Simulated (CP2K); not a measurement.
# NEXAFS of 3-methylpyrrole from linear-response TDDFT, part 2 of 3

Wanted: line positions and strengths at the C K edge of 3-methylpyrrole.

CP2K 2026.2; core excitations of 3-methylpyrrole by linear-response TDDFT with core-valence separation.

So far. Step 2 (Relaxing the start structure): The optimisation converged. Bond lengths (Å): C1–C2 1.500, C2–C3 1.430, C2–C6 1.386, C3–C4 1.384, C4–N5 1.377, N5–C6 1.381, C–H 1.084 to 1.101, N–H 1.012.

## 4. GW2X correction, C K edge

Level of this step: core excitations by linear-response TDDFT with core-valence separation, all-electron GAPW, PBEh(45%), GW2X correction of the core level (CP2K).

Changed: GW2X switched on. The orbitals of the earlier run with this functional and basis are copied in, so most of the SCF is skipped.

Input file run.inp:

```
&GLOBAL
  PROJECT mol
  RUN_TYPE ENERGY
  PRINT_LEVEL LOW
  PREFERRED_DIAG_LIBRARY SCALAPACK
&END GLOBAL
&FORCE_EVAL
  &DFT
    BASIS_SET_FILE_NAME EMSL_BASIS_SETS
    POTENTIAL_FILE_NAME POTENTIAL
    AUTO_BASIS RI_XAS MEDIUM
    CHARGE 0
    &MGRID
      CUTOFF 300
      REL_CUTOFF 50
      NGRIDS 5
    &END MGRID
    &QS
      METHOD GAPW
    &END QS
    &POISSON
      PERIODIC NONE
      PSOLVER WAVELET
    &END POISSON
    &SCF
      SCF_GUESS RESTART
      EPS_SCF 1.0E-07
      MAX_SCF 60
    &END SCF
    &XC
      &XC_FUNCTIONAL
        &HYB_GGA_XC_PBEH
          _BETA 0.45
        &END HYB_GGA_XC_PBEH
      &END XC_FUNCTIONAL
      &HF
        FRACTION 0.45
        &MEMORY
          MAX_MEMORY 4800
        &END MEMORY
      &END HF
    &END XC
    &XAS_TDP
      &DONOR_STATES
        DEFINE_EXCITED BY_INDEX
        ATOM_LIST 1 2 3 4 6
        STATE_TYPES 1s 1s 1s 1s 1s
        N_SEARCH 6
        LOCALIZE
      &END DONOR_STATES
      TAMM_DANCOFF T
      N_EXCITED 30
      GRID C 150 200
      &KERNEL
        RI_REGION 3
        &XC_FUNCTIONAL
          &HYB_GGA_XC_PBEH
            _BETA 0.45
          &END HYB_GGA_XC_PBEH
        &END XC_FUNCTIONAL
        &EXACT_EXCHANGE
          FRACTION 0.45
        &END EXACT_EXCHANGE
      &END KERNEL
      &GW2X
      &END GW2X
    &END XAS_TDP
    &LOCALIZE
    &END LOCALIZE
  &END DFT
  &SUBSYS
    &CELL
      ABC 14 14 14
      PERIODIC NONE
    &END CELL
    &TOPOLOGY
      &CENTER_COORDINATES
      &END CENTER_COORDINATES
    &END TOPOLOGY
    &COORD
      C     1.956523    0.031470    0.077439
      C     0.458097    0.009449    0.018754
      C    -0.382469   -1.147276    0.023487
      C    -1.697212   -0.721837   -0.044496
      N    -1.684137    0.654387   -0.091765
      C    -0.381049    1.110004   -0.052475
      H     2.339388    1.060738    0.067327
      H     2.402228   -0.497407   -0.778993
      H     2.334061   -0.455883    0.989292
      H    -0.055901   -2.181422    0.072569
      H    -2.628602   -1.275670   -0.063593
      H    -2.505292    1.243098   -0.141256
      H    -0.155636    2.170351   -0.076291
    &END COORD
    &KIND C
      BASIS_SET aug-cc-pVDZ
      POTENTIAL ALL
    &END KIND
    &KIND N
      BASIS_SET aug-cc-pVDZ
      POTENTIAL ALL
    &END KIND
    &KIND H
      BASIS_SET aug-cc-pVDZ
      POTENTIAL ALL
    &END KIND
  &END SUBSYS
&END FORCE_EVAL
```

Run with:

```console
OMP_NUM_THREADS=2 cp2k.psmp -i run.inp -o run.out
```

Numbers of over 12 decimals in the logs are rounded to 6 here.

What it wrote:

```text
 [... SCF ...]
 Total energy:                                              -249.248702
 [...]
  # Start of calculations for donor state of type 1s for atom   3 of kind C
    The following localized MO(s) have been associated with the donor state(s)
    based on the overlap with the components of a minimal STO basis:
                                             Spin   MO index     overlap(sum)
                                                1          6          0.97493
    The next best overlap for spin 1 is 0.00000 for MO with index    1
    Mulliken population analysis retricted to the associated MO(s) yields:
                                                  Spin  MO index     charge
                                                     1         6      0.973
    - GW2X correction for donor MO with spin  1 and MO index    6:
                             iteration                convergence (eV)
                                     1                       11.260284
                                     2                        1.969775
                                     3                        0.024451
                                     4                        0.000003
      Final GW2X shift for this donor MO (eV):   5.847243
    Calculations done:
    First singlet XAS excitation energy (eV):                288.003597
    Ionization potentials for XPS (GW2X):                    291.124953
  # Start of calculations for donor state of type 1s for atom   4 of kind C
    The following localized MO(s) have been associated with the donor state(s)
    based on the overlap with the components of a minimal STO basis:
                                             Spin   MO index     overlap(sum)
                                                1          2          0.98559
    The next best overlap for spin 1 is 0.00000 for MO with index    1
    Mulliken population analysis retricted to the associated MO(s) yields:
                                                  Spin  MO index     charge
                                                     1         2      0.985
    - GW2X correction for donor MO with spin  1 and MO index    2:
                             iteration                convergence (eV)
[...]
Final GW2X shift for this donor MO (eV):   5.678189
    Calculations done:
    First singlet XAS excitation energy (eV):                288.322038
    Ionization potentials for XPS (GW2X):                    292.062500
  # Computing the RI 3-center Exchange integrals for batch    2(/   3) of 1 atoms of kind: C
  # Start of calculations for donor state of type 1s for atom   6 of kind C
    The following localized MO(s) have been associated with the donor state(s)
    based on the overlap with the components of a minimal STO basis:
                                             Spin   MO index     overlap(sum)
[...]
The next best overlap for spin 1 is 0.00000 for MO with index    1
    Mulliken population analysis retricted to the associated MO(s) yields:
                                                  Spin  MO index     charge
[...]
- GW2X correction for donor MO with spin  1 and MO index    3:
                             iteration                convergence (eV)
[...]
Final GW2X shift for this donor MO (eV):   5.677898
    Calculations done:
    First singlet XAS excitation energy (eV):                288.413956
    Ionization potentials for XPS (GW2X):                    291.922197
  # Computing the RI 3-center Exchange integrals for batch    3(/   3) of 2 atoms of kind: C
  # Start of calculations for donor state of type 1s for atom   1 of kind C
    The following localized MO(s) have been associated with the donor state(s)
    based on the overlap with the components of a minimal STO basis:
                                             Spin   MO index     overlap(sum)
[...]
The next best overlap for spin 1 is 0.00000 for MO with index    1
    Mulliken population analysis retricted to the associated MO(s) yields:
                                                  Spin  MO index     charge
[...]
- GW2X correction for donor MO with spin  1 and MO index    5:
                             iteration                convergence (eV)
[...]
Final GW2X shift for this donor MO (eV):   6.333618
    Calculations done:
    First singlet XAS excitation energy (eV):                290.036003
    Ionization potentials for XPS (GW2X):                    291.861562
  # Start of calculations for donor state of type 1s for atom   2 of kind C
    The following localized MO(s) have been associated with the donor state(s)
    based on the overlap with the components of a minimal STO basis:
                                             Spin   MO index     overlap(sum)
                                                1          4          0.98417
    The next best overlap for spin 1 is 0.00000 for MO with index    1
    Mulliken population analysis retricted to the associated MO(s) yields:
                                                  Spin  MO index     charge
                                                     1         4      0.983
    - GW2X correction for donor MO with spin  1 and MO index    4:
                             iteration                convergence (eV)
[...]
3                        0.027032
                                     4                        0.000004
      Final GW2X shift for this donor MO (eV):   5.460024
    Calculations done:
    First singlet XAS excitation energy (eV):                287.884412
    Ionization potentials for XPS (GW2X):                    291.031111
  !===========================================================================!
  !     End of TDDFPT driven X-rays absorption spectroscopy calculations      !
  !===========================================================================!
 ENERGY| Total FORCE_EVAL ( QS ) energy [hartree]           -247.865296
```

It took 56 s on 2 threads of Arm Neoverse V2, shared host; peak memory 2.5 GiB; 89 s of CPU time.

The closing ENERGY line (-247.865 Ha) differs from the SCF total energy (-249.249 Ha); it is printed after the GW2X step and isn't used here.

Against PBEh(45%) in aug-cc-pVDZ, the leading lines move by +6.33 eV (C1, to 290.59), +5.46 eV (C2, to 287.88), +5.84 eV (C3, to 288.00), +5.68 eV (C4, to 288.32) and +5.67 eV (C6, to 288.41).

| atom | GW2X shift (eV) | core ionisation energy (eV) | leading line (eV) | term value (eV) |
| --- | --- | --- | --- | --- |
| C1 | 6.33 | 291.86 | 290.59 | 1.27 |
| C2 | 5.46 | 291.03 | 287.88 | 3.15 |
| C3 | 5.85 | 291.12 | 288.00 | 3.12 |
| C4 | 5.68 | 292.06 | 288.32 | 3.74 |
| C6 | 5.68 | 291.92 | 288.41 | 3.51 |

## 5. Another functional, C K edge

Changed: functional from PBEh(45%) to PBE0.

Input file run.inp:

```
&GLOBAL
  PROJECT mol
  RUN_TYPE ENERGY
  PRINT_LEVEL LOW
  PREFERRED_DIAG_LIBRARY SCALAPACK
&END GLOBAL
&FORCE_EVAL
  &DFT
    BASIS_SET_FILE_NAME EMSL_BASIS_SETS
    POTENTIAL_FILE_NAME POTENTIAL
    AUTO_BASIS RI_XAS MEDIUM
    CHARGE 0
    &MGRID
      CUTOFF 300
      REL_CUTOFF 50
      NGRIDS 5
    &END MGRID
    &QS
      METHOD GAPW
    &END QS
    &POISSON
      PERIODIC NONE
      PSOLVER WAVELET
    &END POISSON
    &SCF
      SCF_GUESS ATOMIC
      EPS_SCF 1.0E-07
      MAX_SCF 60
    &END SCF
    &XC
      &XC_FUNCTIONAL
        &HYB_GGA_XC_PBEH
        &END HYB_GGA_XC_PBEH
      &END XC_FUNCTIONAL
      &HF
        FRACTION 0.25
        &MEMORY
          MAX_MEMORY 4800
        &END MEMORY
      &END HF
    &END XC
    &XAS_TDP
      &DONOR_STATES
        DEFINE_EXCITED BY_INDEX
        ATOM_LIST 1 2 3 4 6
        STATE_TYPES 1s 1s 1s 1s 1s
        N_SEARCH 6
        LOCALIZE
      &END DONOR_STATES
      TAMM_DANCOFF T
      N_EXCITED 30
      GRID C 150 200
      &KERNEL
        RI_REGION 3
        &XC_FUNCTIONAL
          &HYB_GGA_XC_PBEH
          &END HYB_GGA_XC_PBEH
        &END XC_FUNCTIONAL
        &EXACT_EXCHANGE
          FRACTION 0.25
        &END EXACT_EXCHANGE
      &END KERNEL
    &END XAS_TDP
    &LOCALIZE
    &END LOCALIZE
  &END DFT
  &SUBSYS
    &CELL
      ABC 14 14 14
      PERIODIC NONE
    &END CELL
    &TOPOLOGY
      &CENTER_COORDINATES
      &END CENTER_COORDINATES
    &END TOPOLOGY
    &COORD
      C     1.956523    0.031470    0.077439
      C     0.458097    0.009449    0.018754
      C    -0.382469   -1.147276    0.023487
      C    -1.697212   -0.721837   -0.044496
      N    -1.684137    0.654387   -0.091765
      C    -0.381049    1.110004   -0.052475
      H     2.339388    1.060738    0.067327
      H     2.402228   -0.497407   -0.778993
      H     2.334061   -0.455883    0.989292
      H    -0.055901   -2.181422    0.072569
      H    -2.628602   -1.275670   -0.063593
      H    -2.505292    1.243098   -0.141256
      H    -0.155636    2.170351   -0.076291
    &END COORD
    &KIND C
      BASIS_SET aug-cc-pVDZ
      POTENTIAL ALL
    &END KIND
    &KIND N
      BASIS_SET aug-cc-pVDZ
      POTENTIAL ALL
    &END KIND
    &KIND H
      BASIS_SET aug-cc-pVDZ
      POTENTIAL ALL
    &END KIND
  &END SUBSYS
&END FORCE_EVAL
```

What it wrote:

```text
 [... SCF ...]
 Total energy:                                              -249.222785
 [...]
  # Start of calculations for donor state of type 1s for atom   3 of kind C
    The following localized MO(s) have been associated with the donor state(s)
    based on the overlap with the components of a minimal STO basis:
                                             Spin   MO index     overlap(sum)
                                                1          6          0.96953
[...]
Mulliken population analysis retricted to the associated MO(s) yields:
                                                  Spin  MO index     charge
                                                     1         4      0.979
    Calculations done:
    First singlet XAS excitation energy (eV):                276.827229
  !===========================================================================!
  !     End of TDDFPT driven X-rays absorption spectroscopy calculations      !
  !===========================================================================!
 ENERGY| Total FORCE_EVAL ( QS ) energy [hartree]           -249.222785
```

The job ended after 1.8 min (2 threads; peak memory 2.4 GiB).

Against PBEh(45%) in aug-cc-pVDZ, the leading lines move by -5.59 eV (C2, to 276.83), -5.71 eV (C3, to 276.45), -5.51 eV (C4, to 277.13) and -5.61 eV (C6, to 277.13); the strength of C2's goes from 0.0521 to 0.0338. For C1 the rule picks another line of the list in the two runs, so no shift is given. The next line of C2 over the strength cut lies 0.84 eV higher, against 1.94.

(Part 2 of 3 ends here.)

[Banner, clock and machine lines of the logs are left out without a mark of their own.]

[Logs are printed without paths, hosts, clocks, repeated set-up lines and the standing remarks that a program may print on its own settings, such as how far it seeks lower states.]

[Hosts, paths, dates, database ids (printed as entryN), source tags and the programs' standing remarks are cut or masked in the printed files.]
